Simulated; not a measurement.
## I(V) of Cu(111) + 1 layer Rh(111) / 4.0 Å vacuum / Cu(111)

How does Cu(111) + 1 layer Rh(111) / 4.0 Å vacuum / Cu(111) conduct as the bias rises, and where does the voltage fall?

Calculated with an electronic-structure code; plane-wave DFT, PBE, PAW files; density and current solved under bias between two reservoirs (Landauer), atoms on ideal sites; PAW set soft_1.

## Step 1: Set-up

The cell holds 25 atoms: 24 Cu and 1 Rh. Its edges and angles: a = 2.556 Å, b = 2.556 Å, c = 66.175 Å, α = 90.0°, β = 90.0°, γ = 120.0°. It derives from Cu and Rh. Regions: left lead, 13 atoms (12 Cu and 1 Rh); right lead, 12 atoms (12 Cu). Vacuum lies along c.

## Step 2: Under bias

The density is solved on a 9×9 mesh with one point along the slab's normal, since vacuum closes the cell; the transmission takes a finer 20×20 mesh, because tunnelling weighs small parts of the zone. The current is taken at 300 K, and the energy step of 0.036 eV resolves that Fermi function; the density is filled with the wider smearing of 0.1 eV, which the coarser mesh needs. The outer part of each lead acts as a reservoir. Both signs of the bias are run because the two electrodes differ.

input.yaml

```yaml
crystal:
  lattice:
    - [2.5561627297, 0.0, 0.0]
    - [-1.2780813649, 2.2137018601, 0.0]
    - [0.0, 0.0, 66.1748179745]
  atoms:
    - { symbol: Cu, position: [0.0, 0.0, 0.1057804194] }
    - { symbol: Cu, position: [0.3333333333, 0.6666666667, 0.1373195788] }
    - { symbol: Cu, position: [0.6666666667, 0.3333333333, 0.1688587381] }
    - { symbol: Cu, position: [0.0, 0.0, 0.2003978975] }
    - { symbol: Cu, position: [0.3333333333, 0.6666666667, 0.2319370568] }
    - { symbol: Cu, position: [0.6666666667, 0.3333333333, 0.2634762162] }
    - { symbol: Cu, position: [0.0, 0.0, 0.2950153755] }
    - { symbol: Cu, position: [0.3333333333, 0.6666666667, 0.3265545349] }
    - { symbol: Cu, position: [0.6666666667, 0.3333333333, 0.3580936942] }
    - { symbol: Cu, position: [0.0, 0.0, 0.3896328536] }
    - { symbol: Cu, position: [0.3333333333, 0.6666666667, 0.4211720129] }
    - { symbol: Cu, position: [0.6666666667, 0.3333333333, 0.4527111723] }
    - { symbol: Rh, position: [0.0, 0.0, 0.4868428738] }
    - { symbol: Cu, position: [0.6666666667, 0.3333333333, 0.5472888277] }
    - { symbol: Cu, position: [0.0, 0.0, 0.5788279871] }
    - { symbol: Cu, position: [0.3333333333, 0.6666666667, 0.6103671464] }
    - { symbol: Cu, position: [0.6666666667, 0.3333333333, 0.6419063058] }
    - { symbol: Cu, position: [0.0, 0.0, 0.6734454651] }
    - { symbol: Cu, position: [0.3333333333, 0.6666666667, 0.7049846245] }
    - { symbol: Cu, position: [0.6666666667, 0.3333333333, 0.7365237838] }
    - { symbol: Cu, position: [0.0, 0.0, 0.7680629432] }
    - { symbol: Cu, position: [0.3333333333, 0.6666666667, 0.7996021025] }
    - { symbol: Cu, position: [0.6666666667, 0.3333333333, 0.8311412619] }
    - { symbol: Cu, position: [0.0, 0.0, 0.8626804212] }
    - { symbol: Cu, position: [0.3333333333, 0.6666666667, 0.8942195806] }
kpoints:
  mp_grid: { grid: [9, 9, 1] }
hamiltonian:
  xc: pbe
  pseudopotentials: { kind: paw, paw: { folder: soft_1 } }
scf:
  occupations: { method: fermi_dirac, width: 0.1 }
  max_iter: 80
output:
  current_voltage:
    leads: [[5, 6], [18, 19]]
    bias: [0.5, -0.5, 1.0, -1.0]
    kmesh: [20, 20]
    de: 0.036
    electrode_ends: [12, 13]
  write_potential: true
  write_density: true
  volumetric_format: npy
  elf: true
```

Run with:

```sh
> dft run input.yaml --threads 4 --pin off --max-ram 15360MiB --backend cpu --events-out ev --progress --plain --runs-dir out
```

Numbers of over 12 decimals in the logs are rounded to 6 here.

What it wrote:

```text
Engine: dft, aarch64-unknown-linux-gnu
Pseudopotentials: kind: paw
Pseudopotential: Cu, paw, valence charge 19, recommended cutoff 420 eV (normal), soft_1/Cu.paw
Pseudopotential: Rh, paw, valence charge 17, recommended cutoff 420 eV (normal), soft_1/Rh.paw
Functional definition: PBE
  parameter kappa = 0.804
  parameter beta = 0.066725
  exchange = pbe_x(kappa = kappa, mu = beta*pi^2/3)
  correlation = pbe_c(beta = beta)
Crystal: 25 atoms, lattice volume = 374.456 Å³
Basis set: ecut = 420 eV, 7475 PW (Γ)
Bands: 284, of which v1, the nominal top of the filled ones, is band 237 counted from 1 (236 counted from 0)
Symmetry: 6 space group operations
Space group: P3m1 (ITA 156), of the structure as read, at distance tolerance 7.2e-5 Å
k-points: 12 of 81 (time reversal used)
Non-local potential: Cu, projectors of the file, l = 0: 3, l = 1: 2, l = 2: 3, l = 3: 1
Non-local potential: Rh, projectors of the file, l = 0: 3, l = 1: 2, l = 2: 2, l = 3: 1
PAW form: soft (Blöchl's): semilocal exchange-correlation on the pseudo side does not see the compensation charge
PAW one-centre angular grid: Cu, 590 points (default); XC on 64 Gauss nodes
PAW one-centre angular grid: Rh, 590 points (default); XC on 64 Gauss nodes
Initial wavefunctions: pseudopotential atomic-orbital guess
Functional: x = pbe(κ = 0.804, μ = 0.219515), c = pbe(β = 0.066725)
SCF iter   1: F=—  HF=-165428.647812 eV  |F-HF|=—  |Δ(HF+E_count)|=         —  Δρ=2.45e-1  dr2=3.09e2  ethr=3.10e-3  ⟨swp⟩=5.1  Hψ=11368  notcnv=0  defer=243
preconditioner: auto → LDOS  [metal: Δε(μ)=0.026 eV  Ē_g=8.902 eV  σ=0.100 eV  W_gap=0.06  n_scr=58 (ndim 8)  ℏωp=31.7 eV  f_vac=0.196  D(μ)=13.18/eV (n_scr^D=52)  β→1.0]
SCF iter   2: F=—  HF=-165562.866917 eV  |F-HF|=—  |Δ(HF+E_count)|=    1.34e2  Δρ=4.76e-1  dr2=6.44e2  ethr=3.10e-3  ⟨swp⟩=4.0  Hψ=10728  notcnv=0  defer=348  recentre
SCF iter   3: F=—  HF=-165407.222049 eV  |F-HF|=—  |Δ(HF+E_count)|=    1.56e2  Δρ=6.11e-2  dr2=2.33e1  ethr=3.10e-3  ⟨swp⟩=4.0  Hψ=8941  notcnv=0  defer=373
SCF iter   4: F=—  HF=-165405.723817 eV  |F-HF|=—  |Δ(HF+E_count)|=    1.50e0  Δρ=2.76e-2  dr2=2.10e0  ethr=3.10e-3  ⟨swp⟩=2.5  Hψ=5283  notcnv=0  defer=358
SCF iter   5: F=—  HF=-165405.513509 eV  |F-HF|=—  |Δ(HF+E_count)|=   2.10e-1  Δρ=1.15e-2  dr2=4.37e-1  ethr=4.44e-4  ⟨swp⟩=2.0  Hψ=6464  notcnv=0  defer=362
SCF iter   6: F=—  HF=-165405.483443 eV  |F-HF|=—  |Δ(HF+E_count)|=   3.01e-2  Δρ=3.60e-3  dr2=9.30e-2  ethr=9.24e-5  ⟨swp⟩=2.0  Hψ=4615  notcnv=0  defer=362
SCF iter   7: F=—  HF=-165405.498577 eV  |F-HF|=—  |Δ(HF+E_count)|=   1.51e-2  Δρ=3.77e-3  dr2=3.20e-2  ethr=1.97e-5  ⟨swp⟩=2.0  Hψ=4708  notcnv=0  defer=362
SCF iter   8: F=—  HF=-165405.493640 eV  |F-HF|=—  |Δ(HF+E_count)|=   4.94e-3  Δρ=4.07e-4  dr2=2.06e-3  ethr=6.76e-6  ⟨swp⟩=2.0  Hψ=4979  notcnv=0  defer=362
SCF iter   9: F=—  HF=-165405.493582 eV  |F-HF|=—  |Δ(HF+E_count)|=   5.78e-5  Δρ=2.57e-4  dr2=6.44e-4  ethr=4.35e-7  ⟨swp⟩=2.0  Hψ=4579  notcnv=0  defer=362
SCF iter  10: F=—  HF=-165405.493627 eV  |F-HF|=—  |Δ(HF+E_count)|=   4.52e-5  Δρ=2.30e-4  dr2=2.04e-4  ethr=1.36e-7  ⟨swp⟩=2.0  Hψ=4394  notcnv=0  defer=362
SCF iter  11: F=—  HF=-165405.493622 eV  |F-HF|=—  |Δ(HF+E_count)|=   4.72e-6  Δρ=6.63e-5  dr2=1.88e-5  ethr=4.31e-8  ⟨swp⟩=2.0  Hψ=4401  notcnv=0  defer=362
SCF iter  12: F=—  HF=-165405.493454 eV  |F-HF|=—  |Δ(HF+E_count)|=   1.68e-4  Δρ=3.27e-5  dr2=5.38e-6  ethr=3.97e-9  ⟨swp⟩=2.1  Hψ=4818  notcnv=0  defer=362
SCF iter  13: F=—  HF=-165405.493455 eV  |F-HF|=—  |Δ(HF+E_count)|=   8.11e-7  Δρ=1.63e-5  dr2=1.07e-6  ethr=1.14e-9  ⟨swp⟩=2.1  Hψ=4263  notcnv=0  defer=362
SCF iter  14: F=-165405.493455 eV  HF=-165405.493455 eV  |F-HF|=4.92e-8  |Δ(HF+E_count)|=   2.46e-7  Δρ=5.05e-6  dr2=9.18e-8  ethr=2.11e-11  ⟨swp⟩=12.1  Hψ=18640  notcnv=0
SCF 1 converged in 14 iterations: F = -165405.493455 eV  dr2 = 9.18e-8
[...]
bias +0 V, iteration  1: dr2 6.47e-2 eV, mean Fermi level 12.2501 eV
bias +0 V, iteration  2: dr2 8.94e-3 eV, mean Fermi level 12.2487 eV
bias +0 V, iteration  3: dr2 2.17e-3 eV, mean Fermi level 12.2518 eV
bias +0 V, iteration  4: dr2 2.44e-4 eV, mean Fermi level 12.2525 eV
bias +0 V, iteration  5: dr2 1.18e-4 eV, mean Fermi level 12.2536 eV
bias +0 V, iteration  6: dr2 1.05e-5 eV, mean Fermi level 12.2537 eV
bias +0 V, iteration  7: dr2 2.96e-6 eV, mean Fermi level 12.2539 eV
bias +0 V, iteration  8: dr2 3.45e-7 eV, mean Fermi level 12.2540 eV
bias +0 V, iteration  9: dr2 2.41e-8 eV, mean Fermi level 12.2540 eV
bias +0.5 V, iteration  1: dr2 6.72e1 eV, mean Fermi level 12.2005 eV
bias +0.5 V, iteration  2: dr2 2.04e1 eV, mean Fermi level 12.2099 eV
bias +0.5 V, iteration  3: dr2 6.36e-1 eV, mean Fermi level 12.2455 eV
bias +0.5 V, iteration  4: dr2 6.85e-2 eV, mean Fermi level 12.2398 eV
bias +0.5 V, iteration  5: dr2 6.86e-3 eV, mean Fermi level 12.2416 eV
[...]
bias -1 V, iteration  8: dr2 2.55e-5 eV, mean Fermi level 12.2699 eV
bias -1 V, iteration  9: dr2 6.74e-6 eV, mean Fermi level 12.2698 eV
bias -1 V, iteration 10: dr2 1.14e-6 eV, mean Fermi level 12.2698 eV
bias -1 V, iteration 11: dr2 1.25e-7 eV, mean Fermi level 12.2698 eV
bias -1 V, iteration 12: dr2 2.71e-8 eV, mean Fermi level 12.2698 eV
transmission: 162 of 1584 steps passed
transmission: 318 of 1584 steps passed
[...]
transmission: 1628 of 1628 steps passed
WARN: The output density's exchange-correlation potential varies sharply where the density is thin. Do not read a vacuum level from v_tot or v_xc, or from such a field of the output density. On a cell that repeats whose density bears no net charge and no dipole along the vacuum's axis use v_es (v_loc + v_h of the components); under efield.dipole_correction with no amplitude use v_es + v_field, which holds any externa [...]
SCF converged after 14 iterations
Free energy (F): -165405.493455 eV
Harris-Foulkes:  -165405.493455 eV  (|F-HF|=4.92e-8)
Internal energy: -165405.239581 eV  (E = F + TS)
E sigma→0 (E₀):  -165405.366518 eV
Entropy (-TS):   -0.253874 eV (-10.155 meV/atom)
Fermi energy:    12.245988 eV
--- Per-component energies (eV) ---
  E_band       = -10925.909429
  E_kinetic    = 6817.119916
  E_local      = -1195819.190598  (includes V_loc(G=0)·N_el)
  E_nonlocal   = 21666.084318
  E_hartree    = 588446.180677
  E_xc         = -1853.602170
  E_vxc        = -2385.749929  (∫ρ·V_xc dr)
  E_paw        = -47170.843298  (= ΣΔE_a)
  E_vpaw       = -18096.588640  (= ΣTr[D̂ρ^β])
  E_aug_tail   = 0.024300  (compensation charges beyond the density's cutoff)
  E_ewald      = 462508.987274
  E_smearing   = -0.253874  (= −TS)
  E_closure    = -0.000000  (closes the sum)
  Σ components = -165405.493455   (vs F -165405.493455, Δ=0.00e0)
--- Band table (eV; the first three rows and the last of 12) ---
  k-point 0: bands = [... 233 lower, 10.5556, 10.5677, 10.5677, 10.5994, 10.6446, 10.6446, 10.6471, 10.6471, ... 43 higher]
  k-point 1: bands = [... 233 lower, 10.5647, 10.5797, 10.6493, 10.6587, 10.6606, 10.6690, 10.7543, 10.7947, ... 43 higher]
  k-point 2: bands = [... 233 lower, 10.6676, 10.6757, 10.6938, 10.7951, 11.0296, 11.1679, 11.2316, 11.4544, ... 43 higher]
  k-point 11: bands = [... 233 lower, 15.5487, 15.5579, 15.5704, 15.5741, 15.6591, 15.6688, 15.6740, 15.6818, ... 43 higher]
--- Current–voltage curve ---
  leads      : [5, 6] from 7.00 to 29.96 and [18, 19] from 36.22 to 59.17 Å, reservoirs outside 21.61 and 44.57
  electrodes : end at 32.22 and 36.22 Å
  density    : 291 bands, filled at a thermal energy of 1.000e-1 eV; current at 300 K
  bias (V)   current (A)   every other point   every other energy   edges, levels   drop (V)   electrons moved   misfit (meV)   iterations
        +0      0.0000e0            0.0000e0             0.0000e0        0.0000e0     +0.000            0.00e0           44.1   9
      +0.5     4.1913e-6           3.9612e-6            4.1860e-6      9.5765e-12     +0.436           6.59e-3           42.5   11
      -0.5    -4.1499e-6          -4.1956e-6           -4.1498e-6      6.5227e-13     -0.448          -7.90e-3           45.9   9
        +1     9.1832e-6           8.9639e-6            9.1956e-6      4.3466e-12     +0.845           1.07e-2           45.1   13
        -1    -7.3216e-6          -7.6120e-6           -7.3214e-6      4.1421e-12     -0.900          -1.61e-2           48.0   12
  At 0 V the conductance is 8.8486e-6 S, 1.5638e14 S/m².
```

The job ended after 25 min (4 threads of Arm Neoverse N1, shared host; peak memory 3.4 GiB; 1.6 h of CPU time).

The column dr2 measures how far the density is from self-consistency, as an energy; F and HF (Harris–Foulkes) agree once it is small.

Numbers from this step:

- free energy: -165405.4935 eV
- energy at zero smearing: -165405.3665 eV
- Fermi energy: 12.25 eV
- conductance at 0 V: 1.56e14 S/m²
- conductance at 0 V per cell: 0.1142 G₀
- current at 0.5 V: 4.19e-6 A
- voltage drop at 0.5 V: 0.4363 V
- current at -0.5 V: -4.15e-6 A
- voltage drop at -0.5 V: -0.4477 V
- current at 1 V: 9.18e-6 A
- voltage drop at 1 V: 0.8448 V
- current at -1 V: -7.32e-6 A
- voltage drop at -1 V: -0.9001 V
- cell area: 5.659 Å²
- I/V at the lowest positive bias, per cell: 0.1082 G₀

Cell area 5.659 Å². Current through one cell, I against bias:

```
bias (V)  current through one cell, I (μA)
  -1.000                             -7.32
  -0.500                             -4.15
   0.000                                 0
   0.500                              4.19
   1.000                              9.18
```

Curves for up to five of the biases; the window between the two Fermi levels is ±V/2. Table of transmission per spin, zone mean by energy, zero at the mean Fermi level; read off at these points:

```
energy (eV)     0 V   0.5 V  -0.5 V     1 V    -1 V
     -0.792       -       -       -   0.167  0.0747
     -0.720       -       -       -   0.147  0.0750
     -0.648       -       -       -   0.148  0.0746
     -0.612       -       -       -   0.147  0.0737
     -0.540       -   0.143  0.0868   0.141  0.0828
     -0.468       -   0.130  0.0874   0.126  0.0859
     -0.396       -   0.117  0.0826   0.124  0.0991
     -0.360       -   0.110  0.0930   0.140  0.0969
     -0.288  0.0985   0.111  0.0971   0.145   0.101
     -0.216  0.0936   0.105   0.108   0.125   0.104
     -0.144  0.0998   0.104   0.110   0.112  0.0969
     -0.108  0.0985   0.103   0.105   0.113  0.0956
     -0.036   0.106   0.105   0.111   0.116  0.0919
      0.000   0.116   0.101   0.107   0.109  0.0898
      0.036   0.123  0.0984   0.109   0.110  0.0876
      0.108   0.116   0.104   0.106   0.106  0.0841
      0.144   0.127   0.111   0.104   0.107  0.0856
      0.216   0.119   0.121  0.0999   0.105  0.0898
      0.288   0.117   0.126  0.0956  0.1000  0.0943
      0.360       -   0.135  0.0945   0.111  0.0980
      0.396       -   0.126  0.0967   0.113  0.0985
      0.468       -   0.123   0.101   0.132   0.101
      0.540       -   0.119   0.106   0.124   0.102
      0.612       -       -       -   0.129   0.102
      0.648       -       -       -   0.127   0.102
      0.720       -       -       -   0.122   0.101
      0.792       -       -       -   0.117  0.0992
```

The open channels of the leads at 0 V, zone mean by energy, zero at the Fermi level:

```
energy (eV)  channels left  channels right
     -0.288          0.802           0.802
     -0.252          0.802           0.802
     -0.216          0.802           0.802
     -0.180          0.802           0.802
     -0.144          0.802           0.802
     -0.108          0.802           0.802
     -0.072          0.802           0.802
     -0.036          0.802           0.802
      0.000          0.802           0.802
      0.036          0.802           0.787
      0.072          0.787           0.787
      0.108          0.787           0.787
      0.144          0.787           0.787
      0.180          0.787           0.787
      0.216          0.787           0.787
      0.252          0.787           0.787
      0.288          0.787           0.787
```

Table of Hartree potential energy less that at 0 V, planar mean by z:

```
z (Å)  0.5 V (eV)  -0.5 V (eV)  1 V (eV)  -1 V (eV)
  0.0     -0.0076       0.0108   -0.0164      0.022
  2.5       0.103       -0.102     0.205     -0.206
  5.0       0.209       -0.209     0.414     -0.421
  7.5       0.236       -0.237     0.467     -0.481
 10.0       0.231       -0.234     0.455     -0.473
 12.5       0.225       -0.230     0.441     -0.465
 15.0       0.220       -0.226     0.428     -0.460
 17.5       0.212       -0.220     0.409     -0.447
 20.0       0.211       -0.219     0.407     -0.443
 22.5       0.206       -0.216     0.396     -0.435
 25.0       0.203       -0.214     0.391     -0.432
 27.5       0.205       -0.217     0.394     -0.440
 30.0       0.193       -0.209     0.367     -0.422
 32.5       0.212       -0.213     0.419     -0.433
 35.0      -0.117        0.167    -0.157      0.379
 37.5      -0.195        0.218    -0.345      0.455
 40.0      -0.219        0.227    -0.414      0.463
 42.5      -0.227        0.228    -0.441      0.457
 45.0      -0.234        0.234    -0.458      0.465
 47.5      -0.230        0.233    -0.453      0.462
 50.0      -0.235        0.237    -0.468      0.470
 52.5      -0.245        0.246    -0.491      0.488
 55.0      -0.251        0.252    -0.501      0.501
 57.5      -0.253        0.255    -0.509      0.509
 60.0      -0.254        0.256    -0.507      0.513
 62.5      -0.171        0.176    -0.340      0.356
 65.0     -0.0598       0.0638    -0.120      0.129
```

Electrostatic potential energy in the ca plane at fractional y = 0.000, with atoms of Cu and Rh within 0.2 Å of it. With pseudopotentials it is smooth inside the atoms' cores, unlike the true potential.

Ten even steps from '0' (-58 eV) to '9' (17 eV), each cell a mean:
```
99999830048999999999999510048999999999985102
98899863368998899998999732269999999989997435
87789987789987789977899976789999999877999878
86679999999976689876799998899999999766899999
87689998899976789876799987899999999767899889
98889975579988899988899853479999999888998656
99999841148999999999999610148999999999996212
99999720037999999999998400038999999999985001
```
Columns run along c (16.0 Å, from fractional 0.35 to 0.59 of the cell; values clipped at the 3rd and 97th percentile), rows up along a (2.6 Å). Atoms in or near the plane, at fractional coordinates: Cu at (0.39, 0.00), Rh at (0.49, 0.00), Cu at (0.58, 0.00).

Valence density in the ca plane at fractional y = 0.000, with atoms of Cu and Rh within 0.2 Å of it. It is the smooth field of the valence electrons, not physical close to the nuclei.

Ten steps, logarithmic in the rise over the least value, from '0' (0 e/Å³) to '9' (59 e/Å³), each cell a mean:
```
00000148841000000000001356531000000000003786
00100024420000000001000244420000000010001453
01110001100011100011100112210000000111000111
12210000000012210112100011100000000121000000
11210001100012110012100011100000000121000010
01100013310001100011000134310000000011001232
00000147731000000000001256531000000000002675
00000159951000000000001356641000000000003897
```
Columns run along c (16.0 Å, from fractional 0.35 to 0.59 of the cell), rows up along a (2.6 Å). Atoms in or near the plane, at fractional coordinates: Cu at (0.39, 0.00), Rh at (0.49, 0.00), Cu at (0.58, 0.00).

ELF in the ca plane at fractional y = 0.000, with atoms of Cu and Rh within 0.2 Å of it. It is the smooth field of the valence electrons, not physical close to the nuclei.

Ten even steps from '0' (0.05) to '9' (0.75), each cell a mean:
```
22232115411232222222233589962100012223311362
21122111111221122211122367742100012211221111
11112211112211112111112234322100011111121111
11111222222111112111112222222100011111122222
11111221122111112111112223322100011111122111
11112211112211112211122356532100011111221111
22222113311222222222233579862100012222211231
22332128711233222222333589973100022333311593
```
Columns run along c (16.0 Å, from fractional 0.35 to 0.59 of the cell), rows up along a (2.6 Å). Atoms in or near the plane, at fractional coordinates: Cu at (0.39, 0.00), Rh at (0.49, 0.00), Cu at (0.58, 0.00).

The biased cycles converged, and the potential of a lead differs from one period to the next by at most 48 meV, within some hundredths of an eV as wanted.

By hand: at 1 V the transmission averages 0.117 per spin between −V/2 and V/2, so I ≈ G0 T V = 7.748×10⁻⁵ S × 0.117 × 1 V = 9.1e-6 A, against 9.2e-6 A from the program's sum.

## Step 3: Slope of the curve

This step: plane-wave DFT, PBE, PAW files; density and current solved under bias between two reservoirs (Landauer), differences of the sweep; PAW set soft_1.

The dI/dV by differences by bias:

```
bias (V)  dI/dV by differences (G0 a cell)
  -0.750                            0.0819
  -0.250                             0.107
   0.250                             0.108
   0.750                             0.129
```

Rectification, by row:

```
|V| (V)  I(+V) / |I(-V)|
    0.5             1.01
      1            1.254
```

## Step 4: Summary of results

| Item | Value |
| --- | --- |
| conductance at 0 V | 1.6e14 S/m² |
| current density at -1 V | -1.29e14 A/m² |
| current density at -0.5 V | -7.33e13 A/m² |
| current density at 0.5 V | 7.41e13 A/m² |
| current density at 1 V | 1.62e14 A/m² |
| voltage drop at 1 V | 0.845 V |

What this shows: The junction passes 1.6e14 A/m² at 1 V and has a conductance of 1.6e14 S/m² at 0 V. With 0.11 G0 per surface cell the junction lies between tunnelling and contact. 84.5 % of the bias falls between the cuts in the two leads at 1 V, the rest at the reservoirs. From 0.5 to 1 V in size, I/V changes by a factor of 1.1 on the positive branch (near linear) and 0.88 on the negative one (near linear). At ±1 V the current is 1.3 times larger when the lower lead has the higher Fermi level, and the half mesh gives the same sense (1.2). On every other k-point the current differs by up to 5.5 % (at 0.5 V), a sign, though no proof, that the mesh serves. Rh(111) is compressed by 4.9 % in plane to fit Cu(111).

[Logs are printed without paths, hosts, clocks, repeated set-up lines and the standing remarks that a program may print on its own settings, such as how far it seeks lower states.]

[Hosts, paths, dates, database ids (printed as entryN), source tags and the programs' standing remarks are cut or masked in the printed files.]
